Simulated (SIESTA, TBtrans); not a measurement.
## Transport through 13 atomic layers of CdS(001), S-terminated, between Ag(100) leads (relaxed at zero bias, lead layers held)

Which level of theory is enough for the transmission of 13 atomic layers of CdS(001), S-terminated, between Ag(100) leads (relaxed at zero bias, lead layers held)? The current runs along the third cell vector; the first and last atoms are layers of the leads.

Calculated with SIESTA 5.4.2 and TBtrans 5.4.2; PBE, numerical atomic orbitals (DZP), PseudoDojo norm-conserving files converted to PSML; other levels are named step by step, in the first sound run; inputs show where later runs differ.

## (1) The structure

The cell holds 39 atoms: 26 Ag, 7 S and 6 Cd. Cell: a = 4.150 Å, b = 4.150 Å, c = 45.978 Å, α = 90.0°, β = 90.0°, γ = 90.0°. Regions: left electrode layer, 8 atoms (8 Ag); scattering region, 23 atoms (10 Ag, 7 S and 6 Cd); right electrode layer, 8 atoms (8 Ag). The structure's axis is c.

## (2) Relaxation with the leads held

Contact distances set the coupling to the leads, so they are relaxed before any transport step; the lead layers are held so that they stay copies of the electrode cell.

RELAX.fdf

```
SystemLabel RELAX
NumberOfAtoms 39
NumberOfSpecies 3
%block ChemicalSpeciesLabel
  1 47 Ag
  2 16 S
  3 48 Cd
%endblock ChemicalSpeciesLabel
LatticeConstant 1.0 Ang
%block LatticeVectors
  4.150000 0.000000 0.000000
  0.000000 4.150000 0.000000
  0.000000 0.000000 45.978184
%endblock LatticeVectors
AtomicCoordinatesFormat Ang
%block AtomicCoordinatesAndAtomicSpecies
  0.000000 0.000000 1.037500 1
  2.075000 2.075000 1.037500 1
  2.075000 0.000000 3.112500 1
  0.000000 2.075000 3.112500 1
  0.000000 0.000000 5.187500 1
  2.075000 2.075000 5.187500 1
  2.075000 0.000000 7.262500 1
  0.000000 2.075000 7.262500 1
  0.000000 0.000000 9.337500 1
  2.075000 2.075000 9.337500 1
  2.075000 0.000000 11.412500 1
  0.000000 2.075000 11.412500 1
  0.000000 0.000000 12.945724 2
  2.075000 0.000000 14.446702 3
  2.075000 2.075000 15.947680 2
  0.000000 2.075000 17.448658 3
  0.000000 0.000000 18.949636 2
  2.075000 0.000000 20.450614 3
  2.075000 2.075000 21.951592 2
  0.000000 2.075000 23.452570 3
  0.000000 0.000000 24.953548 2
  2.075000 0.000000 26.454527 3
  2.075000 2.075000 27.955505 2
  0.000000 2.075000 29.456483 3
  0.000000 0.000000 30.957461 2
  2.075000 0.000000 32.490684 1
  0.000000 2.075000 32.490684 1
  0.000000 0.000000 34.565684 1
  2.075000 2.075000 34.565684 1
  2.075000 0.000000 36.640684 1
  0.000000 2.075000 36.640684 1
  0.000000 0.000000 38.715684 1
  2.075000 2.075000 38.715684 1
  2.075000 0.000000 40.790684 1
  0.000000 2.075000 40.790684 1
  0.000000 0.000000 42.865684 1
  2.075000 2.075000 42.865684 1
  2.075000 0.000000 44.940684 1
  0.000000 2.075000 44.940684 1
%endblock AtomicCoordinatesAndAtomicSpecies
XC.Functional GGA
XC.Authors PBE
PAO.BasisSize DZP
PAO.EnergyShift 0.01 Ry
PAO.SplitNorm 0.15
Mesh.Cutoff 200 Ry
ElectronicTemperature 1200 K
Spin non-polarized
MaxSCFIterations 100
SCF.MustConverge false
SCF.DM.Tolerance 0.001
SCF.H.Tolerance 0.01 eV
SCF.Mixer.Method Pulay
SCF.Mixer.Weight 0.1
SCF.Mixer.History 8
WriteMullikenPop 1
%block kgrid.MonkhorstPack
  3 0 0 0.0
  0 3 0 0.0
  0 0 1 0.0
%endblock kgrid.MonkhorstPack
MD.TypeOfRun Broyden
MD.Steps 14
MD.MaxForceTol 0.1 eV/Ang
MD.MaxDispl 0.15 Ang
Geometry.Must.Converge false
WriteForces true
WriteMDXmol true
%block Geometry.Constraints
  atom [1 -- 8]
  atom [32 -- 39]
%endblock Geometry.Constraints
```

Launch:

```console
> OMP_NUM_THREADS=1 mpirun -n 4 siesta RELAX.fdf > relax.out
```

What it wrote:

```text
[set-up: chosen lines alone; mixer, timer, moment and ruler lines and repeats of a warning are left out throughout]
                           *  WELCOME TO SIESTA  *
reinit: Reading from file RELAX.fdf
reinit: System Label: RELAX
Semicore shell(s) with  8 electrons included in the valence for Ag
Semicore shell(s) with  8 electrons included in the valence for Cd
%block PAO.Basis                 # Define Basis set
# WARNING: This information might be incomplete!
Ag                    5                    # Species label, number of l-shells
 n=4   0   1                         # n, l, Nzeta
   2.481
   1.000
 n=5   0   2                         # n, l, Nzeta
   6.899      5.057
   1.000      1.000
 n=4   1   1                         # n, l, Nzeta
   2.799
   1.000
 n=5   1   1                         # n, l, Nzeta
   6.899
   1.000
 n=4   2   2                         # n, l, Nzeta
   4.369      2.859
   1.000      1.000
S                     2                    # Species label, number of l-shells
 n=3   0   2                         # n, l, Nzeta
   4.449      3.085
   1.000      1.000
 n=3   1   2 P   1                   # n, l, Nzeta, Polarization, NzetaPol
   5.501      3.851
   1.000      1.000
Cd                    5                    # Species label, number of l-shells
 n=4   0   1                         # n, l, Nzeta
   2.393
   1.000
 n=5   0   2                         # n, l, Nzeta
   6.588      4.810
   1.000      1.000
 n=4   1   1                         # n, l, Nzeta
   2.689
   1.000
 n=5   1   1                         # n, l, Nzeta
   6.588
   1.000
 n=4   2   2                         # n, l, Nzeta
   3.960      2.575
   1.000      1.000
%endblock PAO.Basis
siesta: System type = bulk
initatomlists: Number of atoms, orbitals, and projectors:     39   699   702
redata: Spin configuration                          = none
redata: Mesh Cutoff                                 =   200.0000 Ry
redata: Max. number of SCF Iter                     =      100
Total number of electrons:   656.000000
siesta: k-grid: Number of k-points = 5
  [ 1 -- 8 ]
  [ 32 -- 39 ]
                        Begin Broyden opt. move =      0
Attempting to read DM from file... Failed...
InitMesh: MESH = 36 x 36 x 400 = 518400
InitMesh: Mesh cutoff (required, used) =   200.000   207.975 Ry
[...]
iscf     Eharris(eV)        E_KS(eV)     FreeEng(eV)     dDmax    Ef(eV) dHmax(eV)
   scf:    1  -138821.183733  -139861.053443  -139861.513629  1.567461 -0.425598135.951842
   scf:    2   326832.967317    10993.082244    10992.380718 16.386287  1.272504**********
   scf:    3  -136169.690190  -140252.586716  -140253.162586 16.775802 -1.105684 61.404305
   scf:    4  -140266.882632  -140295.049528  -140295.530268  0.213806 -1.242841 28.736332
   scf:    5  -140307.365964  -140317.573981  -140318.124098  0.136535 -1.408411 33.915273
   scf:    6  -140373.120690  -140353.955487  -140354.444033  0.275449 -1.752574 20.872901
   scf:    7  -140334.053260  -140351.999755  -140352.481563  0.044160 -1.786869 26.690021
   scf:    8  -140367.895817  -140364.250926  -140364.722225  0.171730 -2.023571 12.763873
   scf:    9  -140366.912320  -140365.902593  -140366.361886  0.043081 -2.147939  9.560889
   scf:   10  -140366.326304  -140366.152193  -140366.612092  0.016486 -2.171806  8.683887
   scf:   11  -140367.519841  -140367.083825  -140367.545994  0.042630 -2.360516  3.973642
   scf:   12  -140367.340448  -140367.340657  -140367.806650  0.036855 -2.473425  0.715020
[... 81 or more further cycles, with the geometry moves between them ...]
   scf:    4  -140363.033370  -140366.443037  -140366.901717  0.015814 -2.596565  7.874583
   scf:    5  -140367.122040  -140367.264069  -140367.723006  0.006096 -2.592439  5.535536
   scf:    6  -140367.505020  -140367.399856  -140367.857912  0.003298 -2.590390  4.294273
   scf:    7  -140367.456000  -140367.428596  -140367.886834  0.000547 -2.587459  4.064843
   scf:    8  -140367.528500  -140367.480001  -140367.938736  0.000904 -2.580160  3.627516
   scf:    9  -140367.674283  -140367.586377  -140368.046199  0.003403 -2.554102  2.578175
   scf:   10  -140367.677079  -140367.635825  -140368.096440  0.001650 -2.540713  1.839878
   scf:   11  -140367.685088  -140367.687162  -140368.149445  0.004825 -2.502381  0.069811
   scf:   12  -140367.687320  -140367.687340  -140368.149595  0.000573 -2.504410  0.057009
   scf:   13  -140367.687311  -140367.687338  -140368.149658  0.000327 -2.503583  0.019057
   scf:   14  -140367.687247  -140367.687300  -140368.149675  0.000411 -2.502743  0.011521
   scf:   15  -140367.687320  -140367.687311  -140368.149678  0.000038 -2.502997  0.001614
SCF Convergence by DM+H criterion
max |DM_out - DM_in|         :     0.0000382499
max |H_out - H_in|      (eV) :     0.0016143263
SCF cycle converged after 15 iterations
[...]
siesta: E_KS(eV) =          -140367.6873
[...]
Max    0.093435    constrained
[...]
outcoor: Relaxed atomic coordinates (Ang):
[...]
siesta: Final energy (eV):
siesta:  Band Struct. =  -20620.631191
siesta:       Kinetic =   48297.208403
siesta:       Hartree =  273903.421857
siesta:         Edftu =       0.000000
siesta:       Eso     =       0.000000
siesta:    Ext. field =       0.000000
siesta:         Exch. =  -19782.770680
siesta:         Corr. =   -1162.903051
siesta:     Bulk bias =       0.000000
siesta:   Exch.-corr. =  -20945.673731
siesta:  Ion-electron = -598986.095162
siesta:       Ion-ion =  157363.451323
siesta:       Ekinion =       0.000000
siesta: D3 dispersion =       0.000000
siesta:         Total = -140367.687311
siesta:         Fermi =      -2.502997
[...]
WARNING: BASIS_ENTHALPY and BASIS_HARRIS_ENTHALPY files are deprecated. They will be removed in future releases.
[...]
Job completed
Job completed
```

Wall time 6.3 min (4 MPI ranks of Arm Neoverse V1, shared host); peak memory 1 GiB.

Step by step:

| step | energy less that of the first step (eV) |
| --- | --- |
| 1 | 0.0000 |
| 2 | -0.0659 |
| 3 | -0.2266 |
| 4 | -0.2612 |
| 5 | -0.2845 |
| 6 | -0.2952 |

The atoms that moved most (Å):

| atom | dx | dy | dz | length |
| --- | --- | --- | --- | --- |
| Ag27 | 0.000 | 0.000 | 0.153 | 0.153 |
| Ag11 | 0.000 | 0.000 | -0.153 | 0.153 |
| Cd24 | 0.000 | 0.000 | -0.121 | 0.121 |
| Cd14 | 0.000 | 0.000 | 0.121 | 0.121 |
| S13 | 0.000 | 0.000 | 0.115 | 0.115 |
| S25 | 0.000 | 0.000 | -0.114 | 0.114 |
| S15 | 0.000 | 0.000 | 0.068 | 0.068 |
| S23 | 0.000 | 0.000 | -0.067 | 0.067 |

The relaxed structure:

```xyz
39
Lattice="4.1500 0.0000 0.0000 0.0000 4.1500 0.0000 0.0000 0.0000 45.9782" Properties=species:S:1:pos:R:3 pbc="T T T"
Ag    0.0000    0.0000    1.0375
Ag    2.0750    2.0750    1.0375
Ag    2.0750    0.0000    3.1125
Ag    0.0000    2.0750    3.1125
Ag    0.0000    0.0000    5.1875
Ag    2.0750    2.0750    5.1875
Ag    2.0750    0.0000    7.2625
Ag    0.0000    2.0750    7.2625
Ag    0.0000    0.0000    9.2787
Ag    2.0750    2.0750    9.2923
Ag    2.0750    0.0000   11.2599
Ag    0.0000    2.0750   11.4602
S     0.0000    0.0000   13.0605
Cd    2.0750    0.0000   14.5679
S     2.0750    2.0750   16.0155
Cd    0.0000    2.0750   17.4893
S     0.0000    0.0000   18.9588
Cd    2.0750    0.0000   20.4548
S     2.0750    2.0750   21.9522
Cd    0.0000    2.0750   23.4495
S     0.0000    0.0000   24.9456
Cd    2.0750    0.0000   26.4148
S     2.0750    2.0750   27.8885
Cd    0.0000    2.0750   29.3351
S     0.0000    0.0000   30.8433
Ag    2.0750    0.0000   32.4433
Ag    0.0000    2.0750   32.6441
Ag    0.0000    0.0000   34.6300
Ag    2.0750    2.0750   34.6168
Ag    2.0750    0.0000   36.6674
Ag    0.0000    2.0750   36.6655
Ag    0.0000    0.0000   38.7157
Ag    2.0750    2.0750   38.7157
Ag    2.0750    0.0000   40.7907
Ag    0.0000    2.0750   40.7907
Ag    0.0000    0.0000   42.8657
Ag    2.0750    2.0750   42.8657
Ag    2.0750    0.0000   44.9407
Ag    0.0000    2.0750   44.9407
```

This step gave:

```
free energy                            : -140368.1497 eV
Fermi energy                           : -2.503 eV
orbitals                               : 699
largest force component on a free atom : 0.09344 eV/Å
geometry steps                         : 7
```

The path lists 6 of the run's 7 geometries; the energy of the last one is missing from the table. From the first geometry to the last the energy changes by -0.304 eV.

## (3) The electrode

This step: PBE, numerical atomic orbitals (DZP), PseudoDojo norm-conserving files converted to PSML; periodic bulk run (SIESTA 5.4.2).

System of this step: principal layer of the lead. The cell holds 8 atoms: 8 Ag. Cell: a = 4.150 Å, b = 4.150 Å, c = 8.300 Å, α = 90.0°, β = 90.0°, γ = 90.0°. The structure's axis is c.

First the electrode alone: a periodic run of one principal layer, saved for the self-energies. Its Fermi level is the reference for all that follows.

ELEC.fdf

```
SystemLabel ELEC
NumberOfAtoms 8
NumberOfSpecies 3
%block ChemicalSpeciesLabel
  1 47 Ag
  2 16 S
  3 48 Cd
%endblock ChemicalSpeciesLabel
LatticeConstant 1.0 Ang
%block LatticeVectors
  4.150000 0.000000 0.000000
  0.000000 4.150000 0.000000
  0.000000 0.000000 8.300000
%endblock LatticeVectors
AtomicCoordinatesFormat Ang
%block AtomicCoordinatesAndAtomicSpecies
  0.000000 0.000000 1.037500 1
  2.075000 2.075000 1.037500 1
  2.075000 0.000000 3.112500 1
  0.000000 2.075000 3.112500 1
  0.000000 0.000000 5.187500 1
  2.075000 2.075000 5.187500 1
  2.075000 0.000000 7.262500 1
  0.000000 2.075000 7.262500 1
%endblock AtomicCoordinatesAndAtomicSpecies
XC.Functional GGA
XC.Authors PBE
PAO.BasisSize DZP
PAO.EnergyShift 0.01 Ry
PAO.SplitNorm 0.15
Mesh.Cutoff 300 Ry
ElectronicTemperature 300 K
Spin non-polarized
MaxSCFIterations 200
SCF.MustConverge true
SCF.DM.Tolerance 0.0001
SCF.H.Tolerance 0.001 eV
SCF.Mixer.Method Pulay
SCF.Mixer.Weight 0.05
SCF.Mixer.History 10
WriteMullikenPop 1
%block kgrid.MonkhorstPack
  6 0 0 0.0
  0 6 0 0.0
  0 0 12 0.0
%endblock kgrid.MonkhorstPack
Diag.ParallelOverK true
TS.HS.Save true
TS.DE.Save true
```

Launch:

```console
> OMP_NUM_THREADS=1 mpirun -n 4 siesta ELEC.fdf > periodic.lead.out
```

What it wrote:

```text
[set-up: chosen lines alone; mixer, timer, moment and ruler lines and repeats of a warning are left out throughout]
                           *  WELCOME TO SIESTA  *
reinit: Reading from file ELEC.fdf
reinit: System Label: ELEC
Semicore shell(s) with  8 electrons included in the valence for Ag
Semicore shell(s) with  8 electrons included in the valence for Cd
%block PAO.Basis                 # Define Basis set
# WARNING: This information might be incomplete!
Ag                    5                    # Species label, number of l-shells
 n=4   0   1                         # n, l, Nzeta
   2.481
   1.000
 n=5   0   2                         # n, l, Nzeta
   6.899      5.057
   1.000      1.000
 n=4   1   1                         # n, l, Nzeta
   2.799
   1.000
 n=5   1   1                         # n, l, Nzeta
   6.899
   1.000
 n=4   2   2                         # n, l, Nzeta
   4.369      2.859
   1.000      1.000
S                     2                    # Species label, number of l-shells
 n=3   0   2                         # n, l, Nzeta
   4.449      3.085
   1.000      1.000
 n=3   1   2 P   1                   # n, l, Nzeta, Polarization, NzetaPol
   5.501      3.851
   1.000      1.000
Cd                    5                    # Species label, number of l-shells
 n=4   0   1                         # n, l, Nzeta
   2.393
   1.000
 n=5   0   2                         # n, l, Nzeta
   6.588      4.810
   1.000      1.000
 n=4   1   1                         # n, l, Nzeta
   2.689
   1.000
 n=5   1   1                         # n, l, Nzeta
   6.588
   1.000
 n=4   2   2                         # n, l, Nzeta
   3.960      2.575
   1.000      1.000
%endblock PAO.Basis
siesta: System type = bulk
initatomlists: Number of atoms, orbitals, and projectors:      8   152   144
redata: Spin configuration                          = none
redata: Mesh Cutoff                                 =   300.0000 Ry
redata: Max. number of SCF Iter                     =      200
Total number of electrons:   152.000000
siesta: k-grid: Number of k-points = 240
Attempting to read DM from file... Failed...
InitMesh: MESH = 48 x 48 x 90 = 207360
InitMesh: Mesh cutoff (required, used) =   300.000   324.961 Ry
[...]
iscf     Eharris(eV)        E_KS(eV)     FreeEng(eV)     dDmax    Ef(eV) dHmax(eV)
   scf:    1   -33626.765966   -33702.367965   -33702.377704  1.337438 -0.231572 13.179161
   scf:    2   -33720.193649   -33711.501987   -33711.512047  0.179377 -0.526206 11.363731
   scf:    3   -33748.043763   -33737.054961   -33737.061455  0.850529 -1.933627  0.555335
   scf:    4   -33736.408120   -33736.864621   -33736.870431  0.087527 -2.103785  1.002022
   scf:    5   -33737.217442   -33737.090571   -33737.097038  0.108393 -2.141066  0.178286
   scf:    6   -33737.091818   -33737.094392   -33737.100808  0.011917 -2.100508  0.074583
   scf:    7   -33737.095800   -33737.095522   -33737.101974  0.007305 -2.106330  0.007786
mix: Pulay -- inversion failed, > SVD [rank/size] 3 / 6
   scf:    8   -33737.095524   -33737.095523   -33737.101975  0.000057 -2.106058  0.007202
   scf:    9   -33737.095532   -33737.095528   -33737.101979  0.000145 -2.106015  0.005878
   scf:   10   -33737.095534   -33737.095531   -33737.101982  0.000119 -2.105980  0.004802
   scf:   11   -33737.095535   -33737.095533   -33737.101983  0.000097 -2.105953  0.003923
   scf:   12   -33737.095536   -33737.095535   -33737.101985  0.000100 -2.105977  0.003268
   scf:   13   -33737.095541   -33737.095539   -33737.101987  0.000335 -2.105829  0.000022
   scf:   14   -33737.095539   -33737.095539   -33737.101987  0.000000 -2.105829  0.000021
SCF Convergence by DM+H criterion
max |DM_out - DM_in|         :     0.0000002941
max |H_out - H_in|      (eV) :     0.0000211428
SCF cycle converged after 14 iterations
[...]
siesta: E_KS(eV) =           -33737.0955
[...]
Max    0.000479    constrained
[...]
siesta: Final energy (eV):
siesta:  Band Struct. =   -4818.943454
siesta:       Kinetic =   11528.622797
siesta:       Hartree =    7948.866836
siesta:         Edftu =       0.000000
siesta:       Eso     =       0.000000
siesta:    Ext. field =       0.000000
siesta:         Exch. =   -4763.548441
siesta:         Corr. =    -275.729129
siesta:     Bulk bias =       0.000000
siesta:   Exch.-corr. =   -5039.277570
siesta:  Ion-electron =  -28027.602796
siesta:       Ion-ion =  -20147.704805
siesta:       Ekinion =       0.000000
siesta: D3 dispersion =       0.000000
siesta:         Total =  -33737.095539
siesta:         Fermi =      -2.105829
[...]
WARNING: BASIS_ENTHALPY and BASIS_HARRIS_ENTHALPY files are deprecated. They will be removed in future releases.
[...]
Mulliken Atomic Populations:
Atom #   charge [q] valence [e]  Species
     1    -0.000000   19.000000  Ag
     2     0.000000   19.000000  Ag
     3    -0.000000   19.000000  Ag
     4     0.000000   19.000000  Ag
     5    -0.000000   19.000000  Ag
     6     0.000000   19.000000  Ag
     7    -0.000000   19.000000  Ag
     8     0.000000   19.000000  Ag
--------------------
 Total     0.000000
[...]
Job completed
Job completed
```

Elapsed: 27 s, on 4 MPI ranks; peak memory 0.82 GiB.

Numbers from this step:

```yaml
free_energy: -33737.1020 eV
fermi_energy: -2.106 eV
orbitals: 152
largest_coupling_past_the_next_principal_layer: 0 eV
```

SIESTA lists orbital radii in bohr. The longest on the lead's atoms, 6.90 bohr, is 3.65 Å, so two such orbitals overlap up to 7.30 Å; the nearest atoms of layers two apart are 10.58 Å apart. The projectors of the pseudopotentials let the Hamiltonian reach a little farther than the overlap.

A principal layer may touch only the next one. The stored Hamiltonian has no element past the next layer.

(Part 1 of 3 ends here.)

[Logs are printed without paths, hosts, clocks, repeated set-up lines and the standing remarks that a program may print on its own settings, such as how far it seeks lower states.]

[Hosts, paths, dates, database ids (printed as entryN), source tags and the programs' standing remarks are cut or masked in the printed files.]

[The hand estimate by Mott's formula is printed only where it lies within 25 % of the full integral.]
